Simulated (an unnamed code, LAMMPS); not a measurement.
# Glassy 44SiO2-56MgO (mol %) (83 atoms): from LDA to hybrid functionals, part 2 of 2

Wanted: a ladder of functionals for glassy 44SiO2-56MgO (mol %) (83 atoms) at one geometry.

unnamed code; Kohn-Sham DFT, PBE, PAW (set soft_2), plane waves.

The cell: 15 Si, 19 Mg and 49 O. The quench rate of 30 K/ps is orders of magnitude faster than experiment. The starting topology of bonds comes from the classical model. The Brillouin zone is sampled at Γ only, in a cell whose shortest periodic width is 10 Å.

So far. Step 9 (Functional B3LYP): Forces differ from the reference by 166 meV/Å r.m.s., 11 % of their size; the pressure by -3.1 GPa and the gap by +2.0 eV. It took 2 min and 17 cycles; the reference's time can't be set against it, since the two runs asked for unlike analyses. Step 10 (Another try, on a changed input): The fault in the input: both a k-mesh and a spacing (kpoints.mp_grid.kspacing = 0.3). The fix is to take out kpoints.mp_grid.kspacing.

### 12. What the reference run shows

The comparisons rest on this run, so its electronic structure is set out here.

Neighbours are counted within 2.48 Å (O-Mg), 2.12 Å (O-Si).

Length of the force by element and coordination:

```
element  coordination  atoms  mean length of the force (eV/Å)  spread  least   most
     Mg           all     19                            0.952   0.437  0.358   1.89
     Mg             3      1                            0.620       0  0.620  0.620
     Mg             4     14                             1.11   0.400  0.513   1.89
     Mg             5      4                            0.479  0.0805  0.358  0.583
      O           all     49                             2.42    1.33  0.283   6.23
      O             2     12                             2.22    1.04  0.483   4.35
      O             3     33                             2.47    1.42  0.283   6.23
      O             4      4                             2.60    1.25   1.24   4.30
     Si           all     15                             3.50    1.45   1.35   6.17
```

Löwdin charges by element and coordination (they lack the spilled electrons, 0.067 e an atom on average):

```
element  coordination  atoms  mean charge (e)  spread  least    most
     Mg           all     19             1.62  0.0167   1.58    1.65
     Mg             3      1             1.62       0   1.62    1.62
     Mg             4     14             1.62  0.0123   1.61    1.65
     Mg             5      4             1.59  0.0127   1.58    1.61
      O           all     49            -1.01   0.107  -1.39  -0.805
      O             2     12           -0.899  0.0883  -1.05  -0.805
      O             3     33            -1.04  0.0624  -1.10  -0.865
      O             4      4            -1.16   0.137  -1.39   -1.06
     Si           all     15             1.64  0.0352   1.59    1.71
```

States in the cell by windows of 1 eV, zero at the Fermi level; the larger projections on atomic orbitals stand beside the total:

```
from (eV)  to (eV)  total   O p  Si p  Mg s
      -10       -9    6.3   4.4   0.6   0.1
       -9       -8   10.7   7.7   1.0   0.2
       -8       -7   17.3  13.1   1.6   0.7
       -7       -6   41.6  33.3   4.2   1.7
       -6       -5   48.3  41.4   3.0   1.4
       -5       -4   50.8  46.9   1.3   0.7
       -4       -3   60.3  57.4   0.9   0.4
       -3       -2   46.8  45.2   0.4   0.2
       -2       -1    5.1   5.0   0.0   0.0
       -1        1    0.0   0.0   0.0   0.0
        1        2    2.0   0.0   0.0   1.2
        2        3    0.0   0.0   0.0   0.0
        3        4   11.9   1.5   0.8   5.7
        4        5   15.6   1.6   1.8   5.2
```

The curve was stored every 0.10 eV, coarse against its broadening of 0.08 eV, so these counts are rough.

Between -26 and -10 eV lie 105 more states.

The stored curve holds about 392 of the 544 electrons; the rest, give or take the few that broadening carries across the Fermi level, lie in deeper levels below its range.

The levels nearest the highest filled one (over half full), pooled over k-points and spins:

```
level less the highest filled one (eV)  occupation
                                -0.559           2
                                -0.529           2
                                -0.505           2
                                -0.444           2
                                -0.159           2
                                     0           2
                                  3.11           0
                                  4.80           0
                                  4.90           0
                                  5.04           0
                                  5.23           0
                                  5.37           0
```

Electrostatic potential energy in the ac plane at fractional y = 0.214, with atoms of Si and Mg and O within 0.2 Å of it. With pseudopotentials it is smooth inside the atoms' cores, unlike the true potential.

Ten even steps from '_' (-43 eV) to '@' (11 eV), each cell a mean:
```
%%++::==%%@@@@@@@@@@%%**====****::..++@@@@@@@@@@@@@@@@@@
##::__..**@@@@@@@@%%##::____::--____--%%@@@@@@@@@@@@@@@@
%%==::==%%@@@@@@@@%%**..____..++==--**@@@@@@@@@@@@@@@@@@
@@%%%%@@@@@@@@@@@@@@##==..::++%%@@@@@@@@@@@@@@@@@@@@@@@@
@@@@@@@@@@@@@@@@@@@@%%**==**%%@@@@@@@@@@@@@@@@@@@@@@@@@@
@@@@@@@@@@@@@@@@@@@@##..__--%%@@@@@@@@@@@@@@@@@@@@@@@@@@
@@@@@@@@@@@@@@@@@@@@##..__::%%@@@@@@@@@@@@@@@@@@@@@@@@@@
@@@@@@@@@@@@@@@@@@@@@@++--++##%%@@@@@@@@@@%%%%%%@@@@@@@@
@@@@@@@@@@@@@@@@@@@@@@##==::--**%%##%%@@@@%%%%%%@@%%@@@@
@@@@@@@@@@@@@@@@@@@@%%**..____==--..--%%@@%%%%%%%%%%%%@@
@@@@@@@@@@@@@@@@@@@@%%**::__..==..__..##@@@@@@@@@@@@@@@@
%%@@@@@@@@@@@@@@@@%%==--==++**##++--++%%@@@@@@@@@@%%%%%%
**%%@@%%**##%%%%%%##::..==%%%%@@@@%%@@@@@@@@@@@@%%**----
::##%%**--==**++**##++==##@@@@@@@@%%%%%%@@@@@@%%##--____
--##@@%%****++==++##%%@@@@@@@@@@%%%%%%%%%%@@@@@@##==____
##%%@@@@@@%%##****%%@@@@@@@@@@@@@@%%%%%%%%@@@@@@%%##++++
%%@@@@@@@@@@%%%%%%%%@@@@@@@@@@@@%%%%%%%%@@@@@@@@@@@@%%%%
@@@@@@@@@@@@@@%%**##%%%%%%@@@@##--::**%%%%@@@@@@@@@@@@@@
%%%%%%@@@@@@@@%%++**%%####%%%%++____==%%%%%%@@@@@@@@@@%%
****##%%@@@@@@@@%%%%##****##%%##----**%%%%%%@@@@@@@@%%##
::--**%%@@@@@@@@@@%%##****##%%@@@@@@@@@@%%@@@@@@@@@@%%**
====##%%@@@@@@@@@@@@%%%%%%%%@@@@@@@@@@@@@@@@@@@@@@@@%%**
####%%@@@@@@@@@@@@@@@@%%%%%%@@@@@@@@@@@@@@@@@@@@@@@@@@%%
@@%%%%@@@@@@@@@@@@@@@@%%%%%%%%@@%%%%@@@@@@@@@@@@@@@@@@@@
```
Columns run along a (10.1 Å; values clipped at the 3rd and 97th percentile), rows up along c (10.1 Å). Atoms in or near the plane, at fractional coordinates: Si at (0.45, 0.90), Mg at (0.96, 0.41), O at (0.60, 0.93), O at (0.08, 0.93), O at (0.62, 0.56), O at (0.43, 0.74), O at (0.60, 0.22).

Valence density in the ac plane at fractional y = 0.214, with atoms of Si and Mg and O within 0.2 Å of it. It is the smooth field of the valence electrons, not physical close to the nuclei.

Ten steps, logarithmic in the rise over the least value, from '_' (0 e/Å³) to '@' (19 e/Å³), each cell a mean:
```
--++**++--..______....::....::==****++::..____________..
--**####==..______....::....--++####**--..____________..
--++**++--..________........::==++**==::..__............
..::--::..__________..::::::::::::::::..____..::::......
__....____________..::==++==::..____________..::::....__
__________________..==**##**--..______________......____
__________________..==####**--..________________________
__________________..::++++==--........________....::....
____________________..::--::::::--==--::..____..::----::
..__________________..::....::==**##**--..____..--==--::
__________________..------::::==**##**==..____..::::::..
____....::::......--++**++--::--++**++--..______........
::..::--====--::::==**##++--....::::::..__________::++**
**::::==++++--::::--++++==::..____..____________..++@@@@
++..::--====--::..::::::....________________......++%%@@
..__....::::::::......__________......____..........----
__________....::::::..______..::----::..........________
..__________::--====::..____::==****==::......________..
....________::--====--......::++####++--....__________..
--::..______..::----::::::..::==****==::....__________..
++++::________............__..::----::............____::
==--..____________________________________..........__::
........________________________....______....::....____
..::--::..__________..........::----::..____......______
```
Columns run along a (10.1 Å), rows up along c (10.1 Å). Atoms in or near the plane, at fractional coordinates: Si at (0.45, 0.90), Mg at (0.96, 0.41), O at (0.60, 0.93), O at (0.08, 0.93), O at (0.62, 0.56), O at (0.43, 0.74), O at (0.60, 0.22).

Mean Löwdin charges: Mg +1.62, O -1.01, Si +1.64 e (they miss 1.0 % of the electrons, so they add up to more than the cell's charge). The largest share in the top eV of filled states is O p (99 % of the projected weight), and in the lowest eV of empty states Mg s (61 % of the projected weight).

### 13. Structure statistics

These statistics describe the geometry on which the runs were made.

Density 2.68 g/cm³, 12.42 Å³ an atom.

Pair distribution functions g(r), in bins of 0.2 Å:

```
r (Å)  total   O-O  O-Mg   O-Si  Mg-Mg  Mg-Si  Si-Si
 1.40   0.05  0.00  0.00   0.26   0.00   0.00   0.00
 1.60   2.21  0.00  0.00  10.37   0.00   0.00   0.00
 1.80   0.55  0.00  0.26   2.24   0.00   0.00   0.00
 2.00   1.46  0.00  5.42   0.00   0.00   0.00   0.00
 2.20   0.63  0.00  2.35   0.00   0.00   0.00   0.00
 2.40   0.24  0.56  0.15   0.00   0.00   0.00   0.00
 2.60   1.09  2.93  0.19   0.00   0.34   0.00   0.00
 2.80   0.74  1.62  0.28   0.07   0.56   0.70   0.00
 3.00   0.92  0.98  0.58   0.18   2.54   2.23   1.97
 3.20   1.42  1.65  0.73   0.38   1.51   5.00   2.13
 3.40   1.22  1.32  0.99   1.11   1.40   2.10   0.32
 3.60   0.94  0.85  0.88   1.21   0.87   0.91   0.83
 3.80   1.01  0.69  1.16   1.54   0.94   0.89   0.24
 4.00   0.94  0.51  1.10   1.63   0.43   0.71   0.90
 4.20   0.97  0.54  1.55   1.35   0.51   0.33   0.63
 4.40   1.19  0.76  1.69   1.33   1.06   0.97   1.33
 4.60   1.00  0.79  1.38   0.98   1.08   0.61   1.05
 4.80   1.03  1.03  1.06   0.90   1.18   1.19   0.97
 5.00   0.88  1.21  0.67   0.74   0.45   0.74   1.17
```

Bonds by pair of elements; cutoffs follow the first minimum of g(r), held within bounds set by covalent radii, and pairs that aren't listed don't count as bonded:

```
pair A-B  cutoff (Å)  bonds  mean length (Å)  spread (Å)  shortest (Å)  B about A  A about B
    O-Mg        2.48     79             2.07       0.103          1.84       1.61       4.16
    O-Si        2.12     60             1.62       0.069           1.5       1.22          4
```

How many atoms have how many bonded neighbours:

```
element  mean   2   3   4  5
     Mg  4.16   0   1  14  4
      O  2.84  12  33   4  0
     Si     4   0   0  15  0
```

Oxygen atoms by the number of network formers (Si, P, Ge, B, Al, As, Ga) bound to them:

```
network formers bound to O  O atoms  per cent
                         0        1         2
                         1       36      73.5
                         2       12      24.5
```

Network units: each former by its oxygen neighbours and how many of them bridge to another former:

```
former  O neighbours  bridging O  atoms
    Si             4           1      8
    Si             4           2      5
    Si             4           3      2
```

For some of the pairs, g(r) has its first main peak near 2.6 Å (O-O), 2.0 Å (O-Mg), 1.6 Å (O-Si), 3.0 Å (Mg-Mg), 3.1 Å (Mg-Si) and 3.1 Å (Si-Si). Counting bonds as in the table, 74 % of Mg atoms have 4, 67 % of O atoms have 3 and all Si atoms have 4 bonded neighbours. 24 % of the oxygens bridge two formers (Si) and 74 % are non-bridging; 2 % join none. The commonest Si unit has 4 oxygens, 1 of them shared with other formers (8 of 15 atoms).

The surroundings of Mg27, which has 3 bonded neighbours where the commonest count for Mg is 4, nearest first, numbered as they follow in the input and with coordinates relative to it.

```
atom      x      y      z  distance (Å)  bonds  Löwdin charge (e)     Fx     Fy  Fz (eV/Å)
Mg27   0.00   0.00   0.00          0.00      3               1.62  -0.52  -0.09      -0.33
 O71  -0.49  -1.12  -1.60          2.01      3              -1.06  -2.63   1.93       0.50
 O69  -0.11   2.02   0.00          2.03      3              -1.06   1.31  -2.42       0.73
 O50  -0.29  -0.89   1.85          2.07      3              -1.03   5.86   1.69      -1.27
 O74   1.52  -2.07  -0.51          2.62      3              -1.06   1.81  -0.18       2.37
 O77  -2.56  -0.65   0.94          2.81      2              -0.85  -0.29   1.43      -1.32
Si13   0.72  -2.06  -1.89          2.89      4               1.61   2.78  -1.58      -2.60
 O83   2.58   0.82   1.12          2.93      4              -1.39  -1.18   0.10       0.39
Mg19   1.45   0.05   2.61          2.99      5               1.58  -0.04  -0.47       0.34
Si10  -1.70  -1.33   2.10          3.01      4               1.68  -4.59  -3.89       1.38
Mg25   1.46   2.49   1.02          3.06      4               1.62   0.30   0.29       0.66
 O82   1.29   1.16  -2.54          3.08      2              -1.03  -4.32  -0.51      -0.06
```

The column of bonds counts only the pairs O-Mg within 2.48 Å, O-Si within 2.12 Å; other neighbours, such as metal atoms beside each other in a compound, aren't counted, and periodic images can show an atom twice.

### 14. Results

* free energy per atom: -891.4151 eV/atom
* pressure: 4.585 GPa
* r.m.s. force component: 1.564 eV/Å
* gap (highest filled to lowest empty level): 3.114 eV
* wall time of the 7 DFT runs: 7.1 min

In order of size, the gap is 2.96 eV (LDA), 3.02 eV (PBEsol), 3.11 eV (PBE), 3.70 eV (r2SCAN), 4.76 eV (HSE06), 5.14 eV (B3LYP) and 5.52 eV (PBE0). Among the changes of functional, dispersion, potentials or spin set against this reference, functional PBE0 moves the forces most, by 182 meV/Å r.m.s. (12 %). The gap changes by +1.65 eV with HSE06.

Between filled and empty levels lie 3.11 eV (at Γ alone); a semilocal functional tends to put such gaps too low. In a disordered cell it changes from sample to sample, and tail or defect levels can set it. Counting bonds as in the table, 74 % of Mg atoms have 4, 67 % of O atoms have 3 and all Si atoms have 4 bonded neighbours. 24 % of the oxygens bridge two formers (Si) and 74 % are non-bridging; 2 % join none.

**Limits.** The force components of 1.6 eV/Å r.m.s. hold both thermal displacement and the mismatch between the potential that made the cell and DFT. The stress is far from hydrostatic: its diagonal is 6.6, 3.2, 4.0 GPa, compression counted positive. The pressure of 4.6 GPa is that of one thermal frame, in which the classical model's bond lengths enter as well as the volume, without the kinetic term.

Wall times in the study that this comes from, which may hold more runs than are used here (Mg19Si15O49, 83 atoms), on shared hosts:

| program | run | level | k-mesh | cutoff | hardware | wall time |
| --- | --- | --- | --- | --- | --- | --- |
| unnamed code | SCF and DOS | PBE | 1×1×1 | 420 eV | 4 threads of Intel Xeon Platinum 8488C (Sapphire Rapids) | 14 s |
| unnamed code | SCF and DOS | HSE06 | 1×1×1 | 420 eV | 4 threads of Intel Xeon Platinum 8488C (Sapphire Rapids) | 2 min |
| unnamed code | SCF and DOS | r2SCAN | 1×1×1 | 500 eV | 4 threads of Intel Xeon Platinum 8488C (Sapphire Rapids) | 22 s |
| unnamed code | SCF and DOS | LDA | 1×1×1 | 420 eV | 4 threads of Intel Xeon Platinum 8488C (Sapphire Rapids) | 7.9 s |
| unnamed code | SCF and DOS | PBE0 | 1×1×1 | 420 eV | 4 threads of Intel Xeon Platinum 8488C (Sapphire Rapids) | 2.3 min |
| unnamed code | SCF and DOS | PBEsol | 1×1×1 | 420 eV | 4 threads of Intel Xeon Platinum 8488C (Sapphire Rapids) | 8.3 s |
| unnamed code | SCF and DOS | B3LYP | 1×1×1 | 420 eV | 4 threads of Intel Xeon Platinum 8488C (Sapphire Rapids) | 2 min |

[Logs are printed without paths, hosts, clocks, repeated set-up lines and the standing remarks that a program may print on its own settings, such as how far it seeks lower states.]

[Hosts, paths, dates, database ids (printed as entryN), source tags and the programs' standing remarks are cut or masked in the printed files.]
